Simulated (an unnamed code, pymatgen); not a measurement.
**Zn2Fe: diffraction from a script**

Aim: the powder lines of Zn2Fe, from the structure by a short script. The structure is made up (other elements in a known structure type) and was relaxed with DFT (PBE) in that symmetry; it need not be stable.

Library: pymatgen 2026.9.24; kinematic powder X-ray diffraction, neutral independent atoms without anomalous dispersion, Lorentz-polarisation factor of an unpolarised beam without monochromator. For the neutron runs: kinematic powder neutron diffraction, constant wavelength, bound coherent scattering lengths of natural elements, Lorentz factor 1/(sin² θ cos θ), nuclear scattering alone.

## Run 1: Cu Kα1 X-rays, λ = 1.54056 Å

Contents of POSCAR:

```
sample
1.0
    5.8066650100     0.0000000000     0.0000000000
    0.0000000000     5.8066650100     0.0000000000
    0.0000000000     0.0000000000     5.8066650100
Zn Fe
8 4
Direct
0.25000000 0.75000000 0.75000000
0.25000000 0.25000000 0.75000000
0.25000000 0.25000000 0.25000000
0.25000000 0.75000000 0.25000000
0.75000000 0.75000000 0.25000000
0.75000000 0.25000000 0.25000000
0.75000000 0.25000000 0.75000000
0.75000000 0.75000000 0.75000000
0.00000000 0.00000000 0.00000000
0.00000000 0.50000000 0.50000000
0.50000000 0.00000000 0.50000000
0.50000000 0.50000000 0.00000000
```

File run.py:

```python
from pymatgen.analysis.diffraction.xrd import XRDCalculator
from pymatgen.core import Structure

s = Structure.from_file("POSCAR")
print(s.composition.formula, "|", len(s), "sites | density %.3f g/cm^3" % s.density)
calc = XRDCalculator(wavelength="CuKa1", debye_waller_factors={"Zn": 1.12, "Fe": 1.0})
pat = calc.get_pattern(s, two_theta_range=(5, 150))
from math import pi
print("  2theta        Q        d        I  hkl")
for tt, d, i, hkls in zip(pat.x, pat.d_hkls, pat.y, pat.hkls):
    if i >= 2:
        print(f"{tt:8.3f} {2 * pi / d:8.4f} {d:8.4f} {i:8.2f}  " + " ".join("(" + " ".join(map(str, h["hkl"])) + ")x%d" % h["multiplicity"] for h in hkls))
```

```console
$ python run.py
```

```text
Zn8 Fe4 | 12 sites | density 6.333 g/cm^3
  2theta        Q        d        I  hkl
  26.566   1.8742   3.3525    25.56  (1 1 1)x8
  30.771   2.1641   2.9033    24.97  (2 0 0)x6
  44.074   3.0605   2.0530   100.00  (2 2 0)x12
  52.203   3.5888   1.7508     9.47  (3 1 1)x24
  54.713   3.7484   1.6762     5.60  (2 2 2)x8
  64.094   4.3283   1.4517    13.33  (4 0 0)x6
  70.652   4.7166   1.3321     3.11  (3 3 1)x24
  72.776   4.8391   1.2984     5.95  (4 2 0)x24
  81.064   5.3010   1.1853    22.87  (4 2 2)x24
  87.148   5.6226   1.1175     2.02  (5 1 1)x24 (3 3 3)x8
  97.251   6.1211   1.0265     6.82  (4 4 0)x12
 103.403   6.4016   0.9815     2.03  (5 3 1)x48
 105.486   6.4924   0.9678     2.61  (6 0 0)x6 (4 4 2)x24
 114.065   6.8436   0.9181    10.85  (6 2 0)x24
 133.577   7.4968   0.8381     3.84  (4 4 4)x8
 142.647   7.7275   0.8131     2.26  (7 1 1)x24 (5 5 1)x24
 146.110   7.8029   0.8052     2.42  (6 4 0)x24
```

Time and hardware: 1.3 s on 4 threads of AMD EPYC 9R14 (Zen 4) (shared host), peak memory 0.19 GiB.

17 lines are printed; the strongest is 220 at 44.07° (d = 2.053 Å).

## Run 2: neutrons of λ = 2.41 Å

sample.cif:

```cif
data_sample
_cell_length_a 5.80667
_cell_length_b 5.80667
_cell_length_c 5.80667
_cell_angle_alpha 90.0000
_cell_angle_beta 90.0000
_cell_angle_gamma 90.0000
_space_group_name_H-M_alt 'P 1'
_space_group_IT_number 1
loop_
_space_group_symop_operation_xyz
  'x,y,z'
loop_
_atom_site_label
_atom_site_type_symbol
_atom_site_fract_x
_atom_site_fract_y
_atom_site_fract_z
_atom_site_occupancy
  Zn1 Zn 0.250000 0.750000 0.750000 1
  Zn2 Zn 0.250000 0.250000 0.750000 1
  Zn3 Zn 0.250000 0.250000 0.250000 1
  Zn4 Zn 0.250000 0.750000 0.250000 1
  Zn5 Zn 0.750000 0.750000 0.250000 1
  Zn6 Zn 0.750000 0.250000 0.250000 1
  Zn7 Zn 0.750000 0.250000 0.750000 1
  Zn8 Zn 0.750000 0.750000 0.750000 1
  Fe1 Fe 0.000000 0.000000 0.000000 1
  Fe2 Fe 0.000000 0.500000 0.500000 1
  Fe3 Fe 0.500000 0.000000 0.500000 1
  Fe4 Fe 0.500000 0.500000 0.000000 1
```

File run.py:

```python
from pymatgen.analysis.diffraction.neutron import NDCalculator
from pymatgen.core import Structure

s = Structure.from_file("sample.cif")
print(s.composition.formula, "|", len(s), "sites | density %.3f g/cm^3" % s.density)
calc = NDCalculator(wavelength=2.41)
pat = calc.get_pattern(s, two_theta_range=(0, 120))
from math import pi
print("  2theta        Q        d        I  hkl")
for tt, d, i, hkls in zip(pat.x, pat.d_hkls, pat.y, pat.hkls):
    if i >= 1:
        print(f"{tt:8.3f} {2 * pi / d:8.4f} {d:8.4f} {i:8.2f}  " + " ".join("(" + " ".join(map(str, h["hkl"])) + ")x%d" % h["multiplicity"] for h in hkls))
```

```console
$ python run.py
```

```text
Zn8 Fe4 | 12 sites | density 6.333 g/cm^3
  2theta        Q        d        I  hkl
  42.131   1.8742   3.3525    31.81  (1 1 1)x8
  71.882   3.0605   2.0530   100.00  (2 2 0)x12
  86.986   3.5888   1.7508    33.47  (3 1 1)x24
 112.214   4.3283   1.4517    36.30  (4 0 0)x6
```

It took 1 s on 4 threads of AMD EPYC 9R14 (Zen 4), with other jobs on the host, peak memory 0.19 GiB.

4 lines are printed; the strongest is 220 at 71.88° (d = 2.053 Å).

**Reading.** The cell of run 1 is cubic, Fm-3m. All indices obey h, k, l all odd or all even, so the lattice is face-centred (F). The space group sets no further condition on zones or rows. Absences alone leave F23, Fm-3, F432, F-43m and Fm-3m; intensities must choose among them.

[Logs are printed without paths, hosts, clocks, repeated set-up lines and the standing remarks that a program may print on its own settings, such as how far it seeks lower states.]

[A formula made up here can match a known compound.]
